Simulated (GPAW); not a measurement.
## RhI3 monolayer in an electric field

The cell holds 8 atoms: 6 I and 2 Rh. Its edges and angles: a = 6.946 Å, b = 6.946 Å, c = 21.031 Å, α = 90.0°, β = 90.0°, γ = 120.0°. Vacuum lies along c.

| Item | Value |
| --- | --- |
| method | GPAW, PAW setups; slab in vacuum (and 2 further levels or steps) |
| program | GPAW 26.7.0 |
| settings of one run | mode pw, cutoff 400 eV, PBE, k mesh (6, 6), fermi-dirac smearing, smearing width 0.05 eV, nbands 160, dipole on, probe 6.8 Å, vac 9 Å |
| cost | 9 runs, 2 h in all on 1 thread of Arm Neoverse V1, shared host (the runs of this entry) |
| notes | The layer’s cell and atoms come from the relaxation; spin-orbit coupling and temperature are left out. |
| work function, both faces (Fermi level placed in the gap by the smearing) | 4.98 eV |
| ionisation energy from the upper face (highest filled level on the mesh) | 5.60 eV |
| electron affinity from the upper face (lowest empty Kohn-Sham level on the mesh) | 4.35 eV |
| dipole along the normal | 2.4e-4 e Å, near the numerical noise |
| induced dipole per field | 1.23 e Å per V/Å |
| out-of-plane polarisability per area, α/(ε0 A) | 5.32 Å |

The field induces 1.23 e Å per V/Å, a polarisable thickness α/(ε0 A) of 5.32 Å beside 3.03 Å between the outermost nuclei. A perfect conductor would give the distance between its two image planes; a dielectric of thickness t gives t(1 - 1/ε). The levels nearest the Fermi level on the mesh lie 1.25 eV apart, so the slab is gapped there: the smearing puts the Fermi level inside the gap, and from either face the ionisation energy is the work function plus 0.62 eV. Both are Kohn-Sham levels on the mesh, and semilocal gaps are too small, so the affinity tends to come out too large and the ionisation energy too small.

[Hosts, paths, dates, database ids (printed as entryN), source tags and the programs' standing remarks are cut or masked in the printed files.]
